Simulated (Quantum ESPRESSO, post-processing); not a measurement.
# BP(110), H on both faces: a series in the number of layers, part 2 of 2

Wanted: a table for BP(110), H on both faces against the number of layers, and what can be fitted to it.

Quantum ESPRESSO 7.5; plane-wave DFT, PBE, GBRV ultrasoft pseudopotentials.

So far. Step 10 (Bands along a path, 3 layers): Along this path the valence top lies at Γ and the conduction bottom at Γ. Step 11 (Relaxing the ions, 4 layers): The relaxation lowers the energy by 6 meV an atom.

## Step 13: Ground state, 4 layers: field 0.1 V/Å

m1.f1.in

```
&control
  prefix = 'm1.f1'
  outdir = './out'
  pseudo_dir = './pseudo'
  calculation = 'scf'
  tprnfor = .true.
  tefield = .true.
  dipfield = .true.
/
&system
  ibrav = 0
  nat = 12
  ntyp = 3
  ecutwfc = 40
  ecutrho = 200
  occupations = 'smearing'
  smearing = 'fd'
  degauss = 0.002
  edir = 3
  emaxpos = 0.97
  eopreg = 0.04
  eamp = 0.00194469
  nbnd = 22
/
&electrons
  conv_thr = 1e-09
  mixing_beta = 0.4
  electron_maxstep = 120
  mixing_mode = 'plain'
  startingpot = 'file'
/
ATOMIC_SPECIES
  H   1.0080  h_pbe_v1.4.uspp.F.UPF
  B   10.8100  b_pbe_v1.4.uspp.F.UPF
  P   30.9738  p_pbe_v1.5.uspp.F.UPF
CELL_PARAMETERS angstrom
  4.54541306200000 0.00000000000000 0.00000000000000
  0.00000000000000 3.21512276000000 0.00000000000000
  0.00000000000000 0.00000000000000 23.14525222318571
ATOMIC_POSITIONS crystal
  H   0.422603000900 0.500000000000 0.347801621900
  H   0.852632845400 0.000000000000 0.352783514700
  B   0.003138955200 0.000000000000 0.395915835600
  P   0.243600115200 0.500000000000 0.398220853400
  B   0.504027617800 0.500000000000 0.465263477900
  P   0.753182204400 0.000000000000 0.465172298500
  B   0.004027617800 0.000000000000 0.534736522100
  P   0.253182204400 0.500000000000 0.534827701500
  B   0.503138955200 0.500000000000 0.604084164400
  P   0.743600115200 0.000000000000 0.601779146600
  H   0.352632845400 0.500000000000 0.647216485300
  H   0.922603000900 0.000000000000 0.652198378100
K_POINTS automatic
  4 6 1 0 0 0
```

Command:

```console
$ cp -r out/m1.f0.save out/m1.f1.save
$ OMP_NUM_THREADS=1 mpirun -n 4 pw.x -nk 2 -in m1.f1.in > m1.f1.out
```

The job ended after 21 s (4 MPI ranks of Arm Neoverse V2, shared host; peak memory 0.44 GiB).

This step gave:

```
free energy                          : -1259.4093 eV
Fermi energy                         : 0.7559 eV
dipole along the normal              : 0.05600 e·Å
valence top, on the run's zero       : -0.5884 eV
conduction bottom, on the run's zero : 1.534 eV
gap by band count                    : 2.123 eV
```

## Step 14: Relaxation with pw.x, 9 layers

System of this step: BP(110), H on both faces, 9 layers. The cell holds 22 atoms: 4 H, 9 B and 9 P. Its edges and angles: a = 4.545 Å, b = 3.215 Å, c = 31.183 Å, α = 90.0°, β = 90.0°, γ = 90.0°. It derives from BP. Vacuum lies along c.

m6.relax.in

```
&control
  prefix = 'm6.relax'
  outdir = './out'
  pseudo_dir = './pseudo'
  nstep = 80
  forc_conv_thr = 0.0006
  calculation = 'relax'
/
&system
  ibrav = 0
  nat = 22
  ntyp = 3
  ecutwfc = 40
  ecutrho = 200
  occupations = 'smearing'
  smearing = 'fd'
  degauss = 0.002
/
&electrons
  conv_thr = 1e-08
  mixing_beta = 0.4
  electron_maxstep = 120
  mixing_mode = 'plain'
/
&ions
/
ATOMIC_SPECIES
  H   1.0080  h_pbe_v1.4.uspp.F.UPF
  B   10.8100  b_pbe_v1.4.uspp.F.UPF
  P   30.9738  p_pbe_v1.5.uspp.F.UPF
CELL_PARAMETERS angstrom
  4.54541306200000 0.00000000000000 0.00000000000000
  0.00000000000000 3.21512276000000 0.00000000000000
  0.00000000000000 0.00000000000000 31.18305912318571
ATOMIC_POSITIONS crystal
  H   0.431452941700 0.500000000000 0.256373085279
  H   0.847731797100 0.000000000000 0.262391258022
  B   0.000000000000 0.000000000000 0.293790420157
  P   0.250000000000 0.500000000000 0.293790420157
  B   0.500000000000 0.500000000000 0.345342815118
  P   0.750000000000 0.000000000000 0.345342815118
  B   0.000000000000 0.000000000000 0.396895210079
  P   0.250000000000 0.500000000000 0.396895210079
  B   0.500000000000 0.500000000000 0.448447605039
  P   0.750000000000 0.000000000000 0.448447605039
  B   0.000000000000 0.000000000000 0.500000000000
  P   0.250000000000 0.500000000000 0.500000000000
  B   0.500000000000 0.500000000000 0.551552394961
  P   0.750000000000 0.000000000000 0.551552394961
  B   0.000000000000 0.000000000000 0.603104789921
  P   0.250000000000 0.500000000000 0.603104789921
  B   0.500000000000 0.500000000000 0.654657184882
  P   0.750000000000 0.000000000000 0.654657184882
  B   0.000000000000 0.000000000000 0.706209579843
  P   0.250000000000 0.500000000000 0.706209579843
  H   0.847731797100 0.000000000000 0.737608741978
  H   0.431452941700 0.500000000000 0.743626914721
K_POINTS automatic
  4 6 1 0 0 0
```

Command:

```console
$ OMP_NUM_THREADS=1 mpirun -n 4 pw.x -nk 2 -in m6.relax.in > m6.relax.out
```

Wall time 9.4 min (4 MPI ranks); peak memory 1.1 GiB.

Relaxation path:

| step | energy less that of the first step (eV) | largest force (eV/Å) |
| --- | --- | --- |
| 1 | 0.0000 | 0.8177 |
| 2 | -0.0353 | 0.3938 |
| 3 | -0.0537 | 0.3527 |
| 4 | -0.0645 | 0.1764 |
| 5 | -0.0690 | 0.1223 |
| 6 | -0.0715 | 0.0676 |
| 7 | -0.0733 | 0.0740 |
| 8 | -0.0745 | 0.0552 |
| 9 | -0.0752 | 0.0432 |
| 10 | -0.0757 | 0.0473 |
| 11 | -0.0761 | 0.0341 |
| 12 | -0.0763 | 0.0273 |
| 13 | -0.0765 | 0.0132 |

The atoms that moved most (Å):

| atom | dx | dy | dz | length |
| --- | --- | --- | --- | --- |
| H22 | -0.041 | 0.000 | -0.055 | 0.069 |
| H1 | -0.041 | 0.000 | 0.055 | 0.069 |
| P4 | -0.038 | 0.000 | 0.050 | 0.063 |
| P20 | -0.038 | 0.000 | -0.050 | 0.063 |
| H21 | 0.020 | 0.000 | 0.032 | 0.038 |
| H2 | 0.020 | 0.000 | -0.032 | 0.038 |
| B5 | 0.012 | 0.000 | -0.006 | 0.014 |
| B17 | 0.012 | 0.000 | 0.006 | 0.014 |

The relaxation lowers the energy by 3 meV an atom.

Read from the output:

| Property | Result |
| --- | --- |
| free energy | -2754.2112 eV |
| Fermi energy | 3.094 eV |

## Step 15: Ground state, 9 layers

m6.f0.in

```
&control
  prefix = 'm6.f0'
  outdir = './out'
  pseudo_dir = './pseudo'
  calculation = 'scf'
  tprnfor = .true.
  tefield = .true.
  dipfield = .true.
/
&system
  ibrav = 0
  nat = 22
  ntyp = 3
  ecutwfc = 40
  ecutrho = 200
  occupations = 'smearing'
  smearing = 'fd'
  degauss = 0.002
  edir = 3
  emaxpos = 0.97
  eopreg = 0.04
  eamp = 0.0
  nbnd = 42
/
&electrons
  conv_thr = 1e-09
  mixing_beta = 0.4
  electron_maxstep = 120
  mixing_mode = 'plain'
/
ATOMIC_SPECIES
  H   1.0080  h_pbe_v1.4.uspp.F.UPF
  B   10.8100  b_pbe_v1.4.uspp.F.UPF
  P   30.9738  p_pbe_v1.5.uspp.F.UPF
CELL_PARAMETERS angstrom
  4.54541306200000 0.00000000000000 0.00000000000000
  0.00000000000000 3.21512276000000 0.00000000000000
  0.00000000000000 0.00000000000000 31.18305912318571
ATOMIC_POSITIONS crystal
  H   0.422338031600 0.500000000000 0.258124688100
  H   0.852166540500 0.000000000000 0.261352282100
  B   0.001127050600 0.000000000000 0.293536764700
  P   0.241624687700 0.500000000000 0.295382962300
  B   0.502706394600 0.500000000000 0.345151630400
  P   0.751667643700 0.000000000000 0.345065950900
  B   0.000913479900 0.000000000000 0.396734029500
  P   0.251370020300 0.500000000000 0.396804840700
  B   0.501878942100 0.500000000000 0.448366734500
  P   0.751883723700 0.000000000000 0.448373225200
  B   0.001393122700 0.000000000000 0.500000000000
  P   0.251623325700 0.500000000000 0.500000000000
  B   0.501878942100 0.500000000000 0.551633265500
  P   0.751883723700 0.000000000000 0.551626774800
  B   0.000913479900 0.000000000000 0.603265970500
  P   0.251370020300 0.500000000000 0.603195159300
  B   0.502706394600 0.500000000000 0.654848369600
  P   0.751667643700 0.000000000000 0.654934049100
  B   0.001127050600 0.000000000000 0.706463235300
  P   0.241624687700 0.500000000000 0.704617037700
  H   0.852166540500 0.000000000000 0.738647717900
  H   0.422338031600 0.500000000000 0.741875311900
K_POINTS automatic
  4 6 1 0 0 0
```

Command:

```console
$ OMP_NUM_THREADS=1 mpirun -n 4 pw.x -nk 2 -in m6.f0.in > m6.f0.out
```

Wall time 82 s (4 MPI ranks); peak memory 1 GiB; 5.4 min of CPU time.

Numbers from this step:

| Quantity | Value |
| --- | --- |
| Fermi energy | 2.790 eV |
| dipole along the normal | 6.25e-5 e·Å |
| valence top, on the run's zero | 2.066 eV |
| conduction bottom, on the run's zero | 3.677 eV |
| gap by band count | 1.611 eV |

## Step 16: Self-consistent run, 9 layers: field 0.1 V/Å

m6.f1.in is the input of step 15 with these lines changed:

```diff
@@ -1,3 +1,3 @@
 &control
-  prefix = 'm6.f0'
+  prefix = 'm6.f1'
   outdir = './out'
@@ -21,3 +21,3 @@
   eopreg = 0.04
-  eamp = 0.0
+  eamp = 0.00194469
   nbnd = 42
@@ -29,2 +29,3 @@
   mixing_mode = 'plain'
+  startingpot = 'file'
 /
```

Command:

```console
$ cp -r out/m6.f0.save out/m6.f1.save
$ OMP_NUM_THREADS=1 mpirun -n 4 pw.x -nk 2 -in m6.f1.in > m6.f1.out
```

Run time: 77 s. Hardware: 4 MPI ranks; peak memory 0.91 GiB; 5.1 min of CPU time.

This step gave:

```
free energy                          : -2754.2169 eV
Fermi energy                         : 2.809 eV
dipole along the normal              : 0.1139 e·Å
valence top, on the run's zero       : 2.087 eV
conduction bottom, on the run's zero : 3.690 eV
gap by band count                    : 1.603 eV
```

## Step 17: Relaxing the ions, 11 layers

System of this step: BP(110), H on both faces, 11 layers. The cell holds 26 atoms: 4 H, 11 B and 11 P. Cell: a = 4.545 Å, b = 3.215 Å, c = 34.398 Å, α = 90.0°, β = 90.0°, γ = 90.0°. It derives from BP. Vacuum lies along c.

m7.relax.in

```
&control
  prefix = 'm7.relax'
  outdir = './out'
  pseudo_dir = './pseudo'
  nstep = 80
  forc_conv_thr = 0.0006
  calculation = 'relax'
/
&system
  ibrav = 0
  nat = 26
  ntyp = 3
  ecutwfc = 40
  ecutrho = 200
  occupations = 'smearing'
  smearing = 'fd'
  degauss = 0.002
/
&electrons
  conv_thr = 1e-08
  mixing_beta = 0.4
  electron_maxstep = 120
  mixing_mode = 'plain'
/
&ions
/
ATOMIC_SPECIES
  H   1.0080  h_pbe_v1.4.uspp.F.UPF
  B   10.8100  b_pbe_v1.4.uspp.F.UPF
  P   30.9738  p_pbe_v1.5.uspp.F.UPF
CELL_PARAMETERS angstrom
  4.54541306200000 0.00000000000000 0.00000000000000
  0.00000000000000 3.21512276000000 0.00000000000000
  0.00000000000000 0.00000000000000 34.39818188318572
ATOMIC_POSITIONS crystal
  H   0.431452941700 0.500000000000 0.232410454221
  H   0.847731797100 0.000000000000 0.237866121532
  B   0.000000000000 0.000000000000 0.266330472718
  P   0.250000000000 0.500000000000 0.266330472718
  B   0.500000000000 0.500000000000 0.313064378174
  P   0.750000000000 0.000000000000 0.313064378174
  B   0.000000000000 0.000000000000 0.359798283631
  P   0.250000000000 0.500000000000 0.359798283631
[... 14 atom lines left out ...]
  B   0.000000000000 0.000000000000 0.733669527282
  P   0.250000000000 0.500000000000 0.733669527282
  H   0.847731797100 0.000000000000 0.762133878468
  H   0.431452941700 0.500000000000 0.767589545779
K_POINTS automatic
  4 6 1 0 0 0
```

Command:

```console
$ OMP_NUM_THREADS=1 mpirun -n 4 pw.x -nk 2 -in m7.relax.in > m7.relax.out
```

The job ended after 16 min (4 MPI ranks; peak memory 1.2 GiB).

The steps of the relaxation:

| step | energy less that of the first step (eV) | largest force (eV/Å) |
| --- | --- | --- |
| 1 | 0.0000 | 0.8169 |
| 2 | -0.0351 | 0.3937 |
| 3 | -0.0534 | 0.3532 |
| 4 | -0.0641 | 0.1774 |
| 5 | -0.0686 | 0.1237 |
| 6 | -0.0711 | 0.0685 |
| 7 | -0.0730 | 0.0757 |
| 8 | -0.0743 | 0.0561 |
| 9 | -0.0750 | 0.0406 |
| 10 | -0.0754 | 0.0423 |
| 11 | -0.0757 | 0.0315 |
| 12 | -0.0759 | 0.0302 |
| 13 | -0.0761 | 0.0192 |
| 14 | -0.0762 | 0.0155 |

The atoms that moved most (Å):

| atom | dx | dy | dz | length |
| --- | --- | --- | --- | --- |
| H26 | -0.042 | 0.000 | -0.056 | 0.070 |
| H1 | -0.042 | 0.000 | 0.056 | 0.070 |
| P4 | -0.038 | 0.000 | 0.051 | 0.064 |
| P24 | -0.038 | 0.000 | -0.051 | 0.064 |
| H2 | 0.021 | 0.000 | -0.031 | 0.038 |
| H25 | 0.021 | 0.000 | 0.031 | 0.038 |
| B5 | 0.012 | 0.000 | -0.005 | 0.013 |
| B21 | 0.012 | 0.000 | 0.005 | 0.013 |

The relaxation lowers the energy by 3 meV an atom.

Numbers from this step:

| Item | Value |
| --- | --- |
| free energy | -3352.1346 eV |
| Fermi energy | 3.445 eV |

## Step 18: Ground state, 11 layers

m7.f0.in

```
&control
  prefix = 'm7.f0'
  outdir = './out'
  pseudo_dir = './pseudo'
  calculation = 'scf'
  tprnfor = .true.
  tefield = .true.
  dipfield = .true.
/
&system
  ibrav = 0
  nat = 26
  ntyp = 3
  ecutwfc = 40
  ecutrho = 200
  occupations = 'smearing'
  smearing = 'fd'
  degauss = 0.002
  edir = 3
  emaxpos = 0.97
  eopreg = 0.04
  eamp = 0.0
  nbnd = 50
/
&electrons
  conv_thr = 1e-09
  mixing_beta = 0.4
  electron_maxstep = 120
  mixing_mode = 'plain'
/
ATOMIC_SPECIES
  H   1.0080  h_pbe_v1.4.uspp.F.UPF
  B   10.8100  b_pbe_v1.4.uspp.F.UPF
  P   30.9738  p_pbe_v1.5.uspp.F.UPF
CELL_PARAMETERS angstrom
  4.54541306200000 0.00000000000000 0.00000000000000
  0.00000000000000 3.21512276000000 0.00000000000000
  0.00000000000000 0.00000000000000 34.39818188318572
ATOMIC_POSITIONS crystal
  H   0.422212984000 0.500000000000 0.234029970000
  H   0.852452218400 0.000000000000 0.236962467400
  B   0.001141684500 0.000000000000 0.266154445600
  P   0.241666388000 0.500000000000 0.267814450500
  B   0.502595659200 0.500000000000 0.312926799400
  P   0.751508445300 0.000000000000 0.312830084900
  B   0.000602367400 0.000000000000 0.359683521900
  P   0.251113495900 0.500000000000 0.359724503300
[... 14 atom lines left out ...]
  B   0.001141684500 0.000000000000 0.733845554400
  P   0.241666388000 0.500000000000 0.732185549500
  H   0.852452218400 0.000000000000 0.763037532600
  H   0.422212984000 0.500000000000 0.765970030000
K_POINTS automatic
  4 6 1 0 0 0
```

Command:

```console
$ OMP_NUM_THREADS=1 mpirun -n 4 pw.x -nk 2 -in m7.f0.in > m7.f0.out
```

Wall time 2.1 min (4 MPI ranks); peak memory 0.99 GiB; 8.3 min of CPU time.

Read from the output:

| Quantity | Value |
| --- | --- |
| Fermi energy | 3.387 eV |
| dipole along the normal | 2.08e-5 e·Å |
| valence top, on the run's zero | 2.741 eV |
| conduction bottom, on the run's zero | 4.294 eV |
| gap by band count | 1.553 eV |

## Step 19: Ground state, 11 layers: field 0.1 V/Å

m7.f1.in is the input of step 18 with these lines changed:

```diff
@@ -1,3 +1,3 @@
 &control
-  prefix = 'm7.f0'
+  prefix = 'm7.f1'
   outdir = './out'
@@ -21,3 +21,3 @@
   eopreg = 0.04
-  eamp = 0.0
+  eamp = 0.00194469
   nbnd = 50
@@ -29,2 +29,3 @@
   mixing_mode = 'plain'
+  startingpot = 'file'
 /
```

Command:

```console
$ cp -r out/m7.f0.save out/m7.f1.save
$ OMP_NUM_THREADS=1 mpirun -n 4 pw.x -nk 2 -in m7.f1.in > m7.f1.out
```

Wall time 2.1 min (4 MPI ranks); peak memory 1.2 GiB; 8.3 min of CPU time.

Read from the output:

| Property | Result |
| --- | --- |
| free energy | -3352.1414 eV |
| Fermi energy | 3.406 eV |
| dipole along the normal | 0.1372 e·Å |
| valence top, on the run's zero | 2.767 eV |
| conduction bottom, on the run's zero | 4.304 eV |
| gap by band count | 1.537 eV |

## Step 20: The series side by side

The series in one table:

| the number of layers | energy (eV) | gap along the path (eV) | vacuum level over the valence top of the mesh (eV) | dipole at 0.1 V/Å (e Å) | 4πα/A (Å) |
| --- | --- | --- | --- | --- | --- |
| 3 layers | -960.4345 | 2.475 | 4.7 | 0.04443 | 5.501 |
| 4 layers | -1259.4065 | 2.124 | 4.508 | 0.056 | 6.94 |
| 5 layers | -1558.3653 | 1.906 | 4.41 | 0.0676 | 8.37 |
| 6 layers | -1857.3273 | 1.787 | 4.351 | 0.07918 | 9.801 |
| 7 layers | -2156.2881 | 1.695 | 4.316 | 0.09071 | 11.23 |
| 8 layers | -2455.2499 | 1.635 | 4.29 | 0.1024 | 12.68 |
| 9 layers | -2754.2112 | 1.574 | 4.274 | 0.1139 | 14.1 |
| 11 layers | -3352.1346 | 1.492 | 4.254 | 0.1372 | 16.99 |

## Step 21: The arithmetic

4πα/A grows by 0.891 Å for each Å of thickness (clamped-ion); 1 − 1/ε = 0.891 gives ε = 9.2.

## Step 22: Summary of results

| Property | Result |
| --- | --- |
| clamped-ion ε from the slope of 4πα/A against thickness | 9.2 |
| gap at 11 layers | 1.49 eV |

The series holds 8 members; clamped-ion ε from the slope of 4πα/A against thickness: 9.2; gap at 11 layers: 1.49 eV (PBE, GBRV ultrasoft). So near one, the clamped-ion slope is touchy: 0.01 in it moves ε by 0.8. The gap goes from 2.47 to 1.49 eV as the slab grows from 5.4 to 18.3 Å; the bulk has 1.25 eV on its mesh, and the excess falls as thickness to the power -1.3. Semilocal gaps are too small; no spin-orbit coupling; every broken bond is capped, which crowds large atoms; the ions are held in the field.

[Logs are printed without paths, hosts, clocks, repeated set-up lines and the standing remarks that a program may print on its own settings, such as how far it seeks lower states.]

[Hosts, paths, dates, database ids (printed as entryN), source tags and the programs' standing remarks are cut or masked in the printed files.]

[Maps of the electrostatic potential energy from the unnamed code leave out the sawtooth potential of an applied field or a dipole correction, so their vacuum need not be flat; planar profiles and work functions include it.]
